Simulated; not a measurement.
# From PBE to G0W0: MoSi2N4/MoSi2N4 (MoSi2N4 type bilayer), part 3 of 3

Aim: the quasiparticle gap of MoSi2N4/MoSi2N4 (MoSi2N4 type bilayer), starting from PBE.

PBE, then G0W0 on it, plane waves, PAW. Known limits of the many-body steps: finite bands, screening cutoff and k mesh; no spin-orbit coupling in G0W0; screening cutoff under 40 eV in some runs.

So far. Step 3 (Bands along the symmetry lines): Over mesh and path the gap is 1.701 eV, from k = Γ to k = (0.333, 0.333, 0.000). The least direct gap found is 2.101 eV, at k = (0.333, 0.333, 0.000). The program's warnings for this run: xc potential rough in thin density. Step 4 (One-shot GW): Over 6 of 7 irreducible mesh points the G0W0 gap is 2.458 eV, from k = Γ to k = (0.333, 0.333, 0.000). The PBE gap of this run on the mesh is 1.700 eV.

## 5. Spin-orbit coupling in PBE

This run has two-component orbitals with spin-orbit coupling.

This step: DFT, PBE with spin-orbit coupling, plane waves, PAW; PAW set soft_1.

Contents of input.yaml:

```yaml
crystal:
  lattice:
    - [2.8944902083, 0.0, 0.0]
    - [-1.4472451041, 2.5067020514, 0.0]
    - [0.0, 0.0, 56.7]
  atoms:
    - { symbol: Mo, position: [0.0, 0.0, 0.4137932901] }
    - { symbol: "N", position: [0.3333333333, 0.6666666667, 0.4357039036] }
    - { symbol: "N", position: [0.3333333333, 0.6666666667, 0.3918716826] }
    - { symbol: Si, position: [0.3333333333, 0.6666666667, 0.4663730812] }
    - { symbol: Si, position: [0.3333333333, 0.6666666667, 0.3611838387] }
    - { symbol: "N", position: [0.6666666667, 0.3333333333, 0.4752382644] }
    - { symbol: "N", position: [0.6666666667, 0.3333333333, 0.3521819916] }
    - { symbol: Mo, position: [0.0, 0.0, 0.5862067099] }
    - { symbol: "N", position: [0.6666666667, 0.3333333333, 0.6081283174] }
    - { symbol: "N", position: [0.6666666667, 0.3333333333, 0.5642960964] }
    - { symbol: Si, position: [0.6666666667, 0.3333333333, 0.6388161613] }
    - { symbol: Si, position: [0.6666666667, 0.3333333333, 0.5336269188] }
    - { symbol: "N", position: [0.3333333333, 0.6666666667, 0.6478180084] }
    - { symbol: "N", position: [0.3333333333, 0.6666666667, 0.5247617356] }
  periodic: [true, true, false]
kpoints:
  mp_grid: { grid: [9, 9, 1] }
  band_path:
    path: [[0.0, 0.0, 0.0], [0.5, 0.0, 0.0], [0.3333333333, 0.3333333333, 0.0]]
    npoints: 1
hamiltonian:
  xc: pbe
  pseudopotentials: { kind: paw_fr, paw: { folder: soft_1 } }
scf:
  occupations: { method: fixed }
  n_extra_bands: 16
magnetization:
  noncollinear: true
  spin_orbit: true
output:
  eigenvalues: true
  forces: true
  stress: true
  write_density: true
  write_potential: true
  elf: true
  volumetric_format: npy
```

On the command line:

```sh
> dft run input.yaml --threads 8 --pin off --max-ram 17510MiB --backend cpu --events-out ev --progress --plain --runs-dir out
```

Numbers of over 12 decimals in the logs are rounded to 6 here.

Log:

```text
[...]
non-collinear run that drives no moment, with spin-orbit: no starting moment large enough to seed its density (crystal.atoms[].spin), no starting occupations that ask for one, no magnetisation constraint and no magnetic field, so the semilocal B_xc is pinned to zero
Crystal: 14 atoms, lattice volume = 411.394 Å³
Basis set: ecut = 420 eV, 8049 PW (Γ), exchange–correlation on 40×40×768 points (8 copies of the dense FFT grid, shifted against one another)
Bands: 100, of which v1, the nominal top of the filled ones, is band 84 counted from 1 (83 counted from 0)
Symmetry: 12 space group operations + 12 with time reversal
[...]
k-points: 12 of 81
Projection manifold: j_resolved (fully-relativistic pseudo-atomic orbitals)
[...]
SCF iter   1: F=—  HF=-15561.978478 eV  |F-HF|=—  |Δ(HF+E_count)|=         —  Δρ=1.23e-1  dr2=7.30e1  dr2_m=0.00e0 (ungated)  ethr=3.10e-3  |M|=0.00e0 ∫|m|=0.00e0 μB  |m|>n=0.0e0 m-floor=0.0e0 τ_xc=0.0e0  β_m=0.30  ⟨swp⟩=7.8  Hψ=4228  notcnv=0  defer=142
[...]
spin=Noncollinear: Resta preconditioning applied to the charge; magnetization (m_x, m_y, m_z) channels mix plain (no charge-response kernel on spin).
SCF iter   2: F=—  HF=-15544.183250 eV  |F-HF|=—  |Δ(HF+E_count)|=    1.78e1  Δρ=4.07e-2  dr2=6.59e0  dr2_m=0.00e0 (ungated)  ethr=3.10e-3  |M|=0.00e0 ∫|m|=0.00e0 μB  |m|>n=0.0e0 m-floor=0.0e0 τ_xc=0.0e0  β_m=0.34  ⟨swp⟩=6.2  Hψ=2120  notcnv=0  defer=124
[...]
Free energy (F): -15542.525322 eV
[...]
Internal energy: -15542.525322 eV  (E = F + TS)
E sigma→0 (E₀):  -15542.525322 eV
Fermi energy:    -5.303001 eV
[...]
--- Forces (eV/Å), atoms counted from 1 ---
  atom   1  Mo    -0.00000000     0.00000000    -0.01982025
  atom   2  N     -0.00000000     0.00000000     0.00774508
  atom   3  N     -0.00000000     0.00000000    -0.01876900
  atom   4  Si     0.00000000     0.00000000     0.01694088
  atom   5  Si     0.00000000     0.00000000    -0.12944056
  atom   6  N     -0.00000000    -0.00000000     0.01263526
  atom   7  N      0.00000000    -0.00000000    -0.06783200
  atom   8  Mo     0.00000000    -0.00000000     0.01982025
  atom   9  N     -0.00000000    -0.00000000     0.01876900
  atom  10  N      0.00000000    -0.00000000    -0.00774508
  atom  11  Si    -0.00000000    -0.00000000     0.12944056
  atom  12  Si    -0.00000000    -0.00000000    -0.01694088
  atom  13  N     -0.00000000     0.00000000     0.06783200
  atom  14  N      0.00000000     0.00000000    -0.01263526
  max |Σ_I F_I| component: 3.24e-17 eV/Å
--- 2D stress c σ (N/m, compression-positive) ---
        9.092637       0.000000       0.000000
        0.000000       9.092637       0.000000
        0.000000       0.000000       0.000000
  P = ½ c Tr σ = 9.0926 N/m
--- Band table (eV; the first three rows and the last of 12) ---
  k-point 0: bands = [... 80 lower, -5.4093, -5.4093, -5.3030, -5.3030, -2.6104, -2.6104, -2.6097, -2.6097, ... 12 higher]
  k-point 1: bands = [... 80 lower, -5.6426, -5.6426, -5.5972, -5.5972, -2.7674, -2.7674, -2.7023, -2.7023, ... 12 higher]
  k-point 2: bands = [... 80 lower, -6.3444, -6.3444, -6.3271, -6.3271, -2.7114, -2.7114, -2.6763, -2.6763, ... 12 higher]
  k-point 11: bands = [... 80 lower, -5.7676, -5.7676, -5.6378, -5.6378, -3.6049, -3.6049, -3.6020, -3.6020, ... 12 higher]
[key lines of the parts left out:]
SCF converged after 12 iterations
Magnetization: |M| = 0.0000 μB,  M = (+0.0000, +0.0000, +0.0000) μB
```

Wall time 40 s (8 threads of Arm Neoverse V2, shared host); peak memory 4.6 GiB.

Numbers from this step:

| Property | Result |
| --- | --- |
| gap | 1.698 eV |
| valence top at | Γ |
| conduction bottom at | K |
| least direct gap | 2.033 eV |
| cell height | 56.70 Å |
| thickness between outer atoms | 16.76 Å |
| ionisation potential (top face) | 5.303 eV |
| electron affinity (top face) | 3.605 eV |

Over mesh and listed points the gap is 1.698 eV, from k = Γ to k = (0.333, 0.333, 0.000). The least direct gap found is 2.033 eV, at k = (0.333, 0.333, 0.000). PBE+SOC against PBE: 1.698 − 1.701 = −0.003 eV, with the same mesh, set of files (read in its fully relativistic form for the spin-orbit run) and cutoff, and both edges at the same k points. The spin-orbit run sees mesh and listed points alone, so its gap is an upper bound: the coupling can move an edge off these points, and the change over the zone, its sign included where it is small, is not known. The program's warnings for this run: xc potential rough in thin density.

## 6. The runs together

Each gap is the least one over the points named; times are wall times on shared hosts, not benchmarks. A G0W0 time includes the run's own self-consistent start. Runs with listed points see these and the mesh alone, so an edge that moves elsewhere is missed. Rows marked * are further runs, not shown as steps, whose inputs differ from the G0W0 step on the same start in the columns given; solver thresholds can differ too.

| level | mesh | files, cutoff | bands summed, screening | points | gap (eV) | valence top | conduction bottom | least direct gap (eV) | time |
| --- | --- | --- | --- | --- | --- | --- | --- | --- | --- |
| PBE | 9×9×1 | soft_1 PAW, 420 eV | - | mesh and path | 1.701 | Γ | (0.333, 0.333, 0.000) | 2.101 | 6.3 s |
| PBE+SOC | 9×9×1 | soft_1 PAW, 420 eV | - | mesh and listed points | 1.698 | Γ | (0.333, 0.333, 0.000) | 2.033 | 40 s |
| G0W0@PBE* | 6×6×1 | soft_1 PAW, 420 eV | 195, 30 eV | 6 of 7 irreducible mesh points | 2.518 | Γ | (0.333, 0.333, 0.000) | 2.836 | 41 s |
| G0W0@PBE | 6×6×1 | soft_1 PAW, 420 eV | 423, 55 eV | 6 of 7 irreducible mesh points | 2.458 | Γ | (0.333, 0.333, 0.000) | 2.818 | 1.8 min |

## 7. Summary of results

```yaml
pbe_gap_over_mesh_and_path: 1.701 eV, from k = Γ to k = (0.333, 0.333, 0.000)
g0w0_pbe_gap_over_6_of_7_irreducible_mesh_points: 2.458 eV, from k = Γ to k = (0.333, 0.333, 0.000)
pbe_soc_gap_over_mesh_and_listed_points: 1.698 eV
gw_settings: 6×6×1 mesh, 381 empty bands, screening to 55 eV, PAW set soft_1 files
known_limits: finite bands, screening cutoff and k mesh; no spin-orbit coupling in G0W0; screening cutoff under 40 eV in some runs
```

What this shows: Over 6 of 7 irreducible mesh points the G0W0 gap is 2.458 eV, from k = Γ to k = (0.333, 0.333, 0.000). The PBE gap of this run on the mesh is 1.700 eV. The two states that bound the G0W0 gap lie that far apart at the start, so the correction of the gap is 2.458 − 1.700 = +0.758 eV. The valence state moves by −4.973 − (−5.306) = +0.333 eV and the conduction state by −2.516 − (−3.605) = +1.089 eV, on the run's own scale; with 195 bands the edge states move by +0.673 and +1.490 eV, so the split between the edges depends on the bands and cutoff. Both edges that PBE shows over mesh and path lie at k points where levels were corrected. Levels at other points were not corrected, so a lower G0W0 gap elsewhere in the zone is not ruled out. From 195 bands and 30 eV to 423 bands and 55 eV the gap moves by 2.458 − 2.518 = −0.060 eV; bands and screening cutoff rise together, so their parts are not told apart. Two runs can't test a law of convergence, so the limit is not known. PBE+SOC against PBE: 1.698 − 1.701 = −0.003 eV, with the same mesh, set of files (read in its fully relativistic form for the spin-orbit run) and cutoff, and both edges at the same k points. The spin-orbit run sees mesh and listed points alone, so its gap is an upper bound: the coupling can move an edge off these points, and the change over the zone, its sign included where it is small, is not known. What spin-orbit coupling does to the G0W0 levels was not computed, so no sum with the G0W0 gap is formed. The G0W0 runs are scalar-relativistic. No pair of G0W0 runs that differ in the mesh alone is shown (6×6×1 is a supercell whose nearest images lie 17 Å apart), so the error from the mesh is not known here. G0W0 is shown with one set of atomic data (soft_1 PAW), so the error from the files is not known here. A screening cutoff under 40 eV is crude: G0W0@PBE with 195 bands at 30 eV.

[Paths, hosts, dates, memory and timing lines, banners, echoed tables and standing remarks are left out of the program output.]

[Logs are printed without paths, hosts, clocks, repeated set-up lines and the standing remarks that a program may print on its own settings, such as how far it seeks lower states.]

[Runs of the session that timed out or met a known fault of the program may be left out.]

[Cells called generated may have been cut or substituted from an entry of the Crystallography Open Database or the Materials Project.]

[Hosts, paths, dates, database ids (printed as entryN), source tags and the programs' standing remarks are cut or masked in the printed files.]
